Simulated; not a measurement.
# BeCd (built on the sites of a database entry of BaZn): phonon inputs changed, part 2 of 2

Aim: a phonon run on BeCd (built on the sites of a database entry of BaZn) at the usual settings, then tests of other inputs against it.

DFT PBEsol, scalar-relativistic, plane waves, PseudoDojo norm-conserving pseudopotentials.

So far, highest frequency on the path or at a solved wavevector (cm⁻¹): step 3 (phonons on a q mesh) 351.

The structure was built from a prototype and need not be the compound's stable phase.

### Step 4. Test: looser force threshold

The change under test: looser force threshold. Small displacements give small forces, which a loose threshold can swamp. Against the base run the input also has finite displacements, to which this key belongs, in place of linear response, in the unit cell and a cap on SCF iterations.

File input.yaml:

```yaml
crystal:
  lattice:
    - [3.060635456, 0.0, 0.0]
    - [0.0, 3.060635456, 0.0]
    - [0.0, 0.0, 3.060635456]
  atoms:
    - { symbol: Be, position: [0.0, 0.0, 0.0] }
    - { symbol: Cd, position: [0.5, 0.5, 0.5] }
kpoints:
  mp_grid: { grid: [16, 16, 16] }
hamiltonian:
  xc: pbesol
  pseudopotentials: { kind: nc, accuracy: standard }
scf:
  occupations: { method: methfessel_paxton, width: 0.2 }
  max_iter: 70
output:
  eigenvalues: true
phonons:
  method: fd
  supercell: [1, 1, 1]
  dr2_threshold: 0.0001
  amplitude: 0.002
```

Command:

```sh
> dft run input.yaml --threads 4 --pin off --max-ram 7168MiB --backend cpu --events-out ev --progress --plain --runs-dir out
```

Numbers of over 12 decimals in the logs are rounded to 6 here.

The log of the run:

```text
Warning: phonons.dr2_threshold = 1e-4 eV is looser than this run's default, which is 1e-7 eV or tighter. The error in the forces grows as the threshold's square root, so leave the key out unless less accurate forces are enough
[...]
Crystal: 2 atoms, lattice volume = 28.670 Å³
Basis set: ecut = 1387.780699 eV, 3407 PW (Γ), exchange–correlation on 80×80×80 points (8 copies of the dense FFT grid, shifted against one another)
Bands: 16, of which v1, the nominal top of the filled ones, is band 12 counted from 1 (11 counted from 0)
Symmetry: 48 space group operations
k-points: 165 of 4096
[...]
SCF iter   1: F=—  HF=-5144.888883 eV  |F-HF|=—  |Δ(HF+E_count)|=         —  Δρ=5.70e-2  dr2=1.25e0  ethr=3.10e-3  ⟨swp⟩=6.1  Hψ=15180  notcnv=0
[...]
SCF iter   6: F=-5144.478624 eV  HF=-5144.478624 eV  |F-HF|=5.93e-8  |Δ(HF+E_count)|=   1.24e-6  S|Δr|=    0.00e0  Δρ=3.98e-5  dr2=9.62e-8  ethr=1.12e-8  ⟨swp⟩=6.5  Hψ=13898  notcnv=0
SCF 1 converged in 6 iterations: F = -5144.478624 eV  dr2 = 9.62e-8
Symmetry: 8 space group operations
k-points: 405 of 4096 (time reversal used)
[...]
SCF iter   3: F=-5144.478619 eV  HF=-5144.478619 eV  |F-HF|=3.17e-9  |Δ(HF+E_count)|=   1.31e-9  S|Δr|=    0.00e0  Δρ=4.07e-5  dr2=3.63e-8  ethr=1.58e-9  ⟨swp⟩=5.0  Hψ=25526  notcnv=0
SCF 2 converged in 3 iterations: F = -5144.478619 eV  dr2 = 3.63e-8
[...]
SCF iter   2: F=-5144.478619 eV  HF=-5144.478619 eV  |F-HF|=9.09e-8  |Δ(HF+E_count)|=   3.29e-6  S|Δr|=    0.00e0  Δρ=6.11e-5  dr2=3.54e-7  ethr=9.58e-9  ⟨swp⟩=4.9  Hψ=35147  notcnv=0
SCF 3 converged in 2 iterations: F = -5144.478619 eV  dr2 = 3.54e-7
WARN: the harmonic batch's force constants are those of the typed 0.002 Å and are not confirmed by those of another step (scf.occupations.method, Limitations): at a shorter step the SCFs' stop would leave too much of the work: a tighter phonons.dr2_threshold lets one be taken
SCF converged after 6 iterations
[...]
Free energy (F): -5144.478624 eV
[...]
Internal energy: -5144.477630 eV  (E = F + TS)
E sigma→0 (E₀):  -5144.478375 eV
Entropy (-TS):   -0.000994 eV (-0.497 meV/atom)
Fermi energy:    14.514888 eV
[...]
--- Band table (eV; the first three rows and the last of 165) ---
  k-point 0: bands = [... 8 lower, 5.1196, 5.1196, 5.1196, 17.0316, 17.0316, 17.0316, 23.1649, 23.1649]
  k-point 1: bands = [... 8 lower, 5.1010, 5.1010, 5.1212, 16.6031, 17.1141, 17.1141, 23.1749, 23.4403]
  k-point 2: bands = [... 8 lower, 5.0486, 5.0486, 5.1258, 15.5854, 17.3573, 17.3573, 23.2046, 23.5848]
  k-point 164: bands = [... 8 lower, 5.5686, 5.5686, 15.9666, 15.9666, 15.9666, 15.9778, 15.9778, 15.9778]
--- Phonons: 2 displaced members + reference (amplitude 0.002 Å, Σ member SCF iterations 5) ---
  symmetry images taken by strict's conditions (phonons.symmetry_images: auto; settled by no image being taken that strict refuses)
  ASR residual: 6.654e-2 → 0.000e0 eV/Å²; symmetrization residual: 1.688e-2 eV/Å²
  largest component of a force at the reference: 7.2e-28 eV/Å
  ASR residual per site (eV/Å²): 2.13e-2 6.65e-2
  Γ frequencies (cm⁻¹): 0.00 0.00 0.00 286.45 286.45 286.45
[...]
zero-point energy: 0.064922 eV/cell   skipped modes (ω ≤ 0): 3   left out of the sums: 6.25e-5 of the cell's modes: C_V's classical limit lies that fraction below 3 k_B per atom; for a crystal, a wire or a layer, F and S can be off by more, and a phonons.interpolated_qmesh denser along its periods is the remedy for the sampling
```

Elapsed: 76 s, on 4 threads of Arm Neoverse N1, shared host; peak memory 1.5 GiB.

The run finished. A setting was moved off its sound value on purpose, so it serves as a test and not as the result.

The fault put into the input: a force threshold too loose for the displacement.

### Step 5. Test: spin polarisation on

The change under test: spin polarisation on. A non-magnetic cell should fall back to the same result. Against the base run the input also has no q mesh and Gaussian smearing of 0.05 eV.

input.yaml, the sections that differ from step 4:

```yaml
crystal:
  lattice:
    - [3.060635456, 0.0, 0.0]
    - [0.0, 3.060635456, 0.0]
    - [0.0, 0.0, 3.060635456]
  atoms:
    - { symbol: Be, position: [0.0, 0.0, 0.0], spin: 1.0 }
    - { symbol: Cd, position: [0.5, 0.5, 0.5] }
scf:
  occupations: { method: gaussian, width: 0.05 }
output:
  eigenvalues: true
  populations: true
magnetization:
  spin_polarized: true
phonons:
  method: dfpt
# kpoints, hamiltonian: as in step 4
```

The log of the run:

```text
[...]
Crystal: 2 atoms, lattice volume = 28.670 Å³
Basis set: ecut = 1387.780699 eV, 3407 PW (Γ), exchange–correlation on 80×80×80 points (8 copies of the dense FFT grid, shifted against one another)
Bands: 17, of which v1, the nominal top of the filled ones, is band 12 counted from 1 (11 counted from 0)
Symmetry: 48 space group operations
[...]
k-points: 165 of 4096
[...]
Starting moments: Σ|m| = 1 μB on 1 of 2 sites
[...]
SCF 1 converged in 14 iterations: F = -5144.478745 eV  dr2 = 6.13e-14
Bands: 16, of which v1, the nominal top of the filled ones, is band 12 counted from 1 (11 counted from 0)
k-points: 405 of 4096 (irreducible under 8 space group operations, time reversal used)
[...]
Stability of the state it starts from, as read at its close in the collinear treatment: not read negative (Ritz values of 1 − χ₀K, real part plus size of imaginary part, from 0.67 to 0.69, by its mixing steps under the symmetry group of the SCF that read it); its run was given moments
[...]
SCF iter   4: F=-5144.478745 eV  HF=-5144.478745 eV  |F-HF|=5.46e-12  |Δ(HF+E_count)|=  3.64e-12  Δρ=1.53e-7 (↑1.53e-7 ↓1.53e-7)  dr2=6.91e-12  dr2_m=0.00e0  M=0.000 μB ∫|m|=0.000 μB  ethr=1.00e-12  ⟨swp⟩=4.9  Hψ=23326  notcnv=0
SCF 2 converged in 4 iterations: F = -5144.478745 eV  dr2 = 6.91e-12
[...]
SCF converged after 4 iterations
Magnetization: 0.0000 μB (12.0000 up, 12.0000 down)
Absolute magnetization: 0.0000 μB (∫|ρ↑−ρ↓|)
[...]
Per-site moments (μB) at R_I (Å): [(0.0, 1.093368), (0.0, 1.093368)]
Free energy (F): -5144.478745 eV
[...]
Internal energy: -5144.477802 eV  (E = F + TS)
E sigma→0 (E₀):  -5144.478273 eV
Entropy (-TS):   -0.000943 eV (-0.472 meV/atom)
Fermi energy:    14.519424 eV
[...]
--- Band table (eV; the first three rows and the last of 810) ---
  k-point 0 ↑: bands = [... 8 lower, 5.1198, 5.1198, 5.1198, 17.0314, 17.0314, 17.0314, 23.1648, 23.1648]
  k-point 1 ↑: bands = [... 8 lower, 5.1012, 5.1012, 5.1214, 16.6029, 17.1138, 17.1138, 23.1749, 23.4403]
  k-point 2 ↑: bands = [... 8 lower, 5.0488, 5.0488, 5.1259, 15.5852, 17.3570, 17.3570, 23.2045, 23.5847]
  k-point 404 ↓: bands = [... 8 lower, 5.5688, 5.5688, 15.9663, 15.9663, 15.9663, 15.9779, 15.9779, 15.9779]
[...]
ASR residual: 1.054e-3 → 0.000e0 eV/Å²; symmetrization residual: 6.319e-6 eV/Å²
  ASR residual per site (eV/Å²): 1.75e-5 1.05e-3
  Γ frequencies (cm⁻¹): 0.00 0.00 0.00 287.99 287.99 287.99
[...]
--- Löwdin populations: 2 sites ---
  site symbol       q [e]    m [muB]
     0     Be      3.2261     0.0000
     1     Cd     19.3829     0.0000
  spilling = 0.057961 (of n_electrons = 24.000000)
```

Wall time 4 min (4 threads); peak memory 3.2 GiB; 16 min of CPU time.

This step gave:

```
sum-rule residual before enforcement                    : 0.001054 eV/Å²
highest optical mode at the zone centre (no LO-TO term) : 288.0 cm⁻¹
lowest optical zone-centre mode                         : 288.0 cm⁻¹
```

Patterns of degenerate modes are one choice out of their space. The modes at Γ (shares of kinetic energy by element, %):

```csv
mode,frequency (cm⁻¹),symmetry,Be %,Cd %
1,0.0,acoustic,7,93
2,0.0,acoustic,7,93
3,0.0,acoustic,7,93
4,288.0,T1u,93,7
5,288.0,T1u,93,7
6,288.0,T1u,93,7
```

With spin polarisation on the modes at Γ move by up to 0.2 cm⁻¹.

### Step 6. What came out

```json
{
  "highest optical mode at the zone centre (no LO-TO term), base": "288 cm⁻¹",
  "lowest optical zone-centre mode, base": "288 cm⁻¹",
  "highest optical mode at the zone centre (no LO-TO term), spin polarisation on": "288 cm⁻¹",
  "lowest optical zone-centre mode, spin polarisation on": "288 cm⁻¹"
}
```

What this shows: Of the tests that ran, the largest move (1.3 cm⁻¹) comes with looser force threshold. With finite displacements and looser force threshold in place of linear response, the modes at Γ move by up to 1.3 cm⁻¹, and the result is not to be trusted. With spin polarisation on the modes at Γ move by up to 0.2 cm⁻¹. The base run itself has imaginary modes: it ran to its end, but the structure is not a minimum. The q mesh stands for a supercell only 6.1 Å across, so branches between the solved wavevectors are rough. With no gap, or one that is small against the smearing, the frequencies hang on the k mesh and the smearing, most of all near Kohn anomalies. The starting cell was built on a prototype and not taken from a measurement, so the phase need not exist. These are harmonic frequencies at zero temperature: anharmonic shifts, linewidths and thermal expansion are left out.

[Logs are printed without paths, hosts, clocks, repeated set-up lines and the standing remarks that a program may print on its own settings, such as how far it seeks lower states.]

[Hosts, paths, dates, database ids (printed as entryN), source tags and the programs' standing remarks are cut or masked in the printed files.]
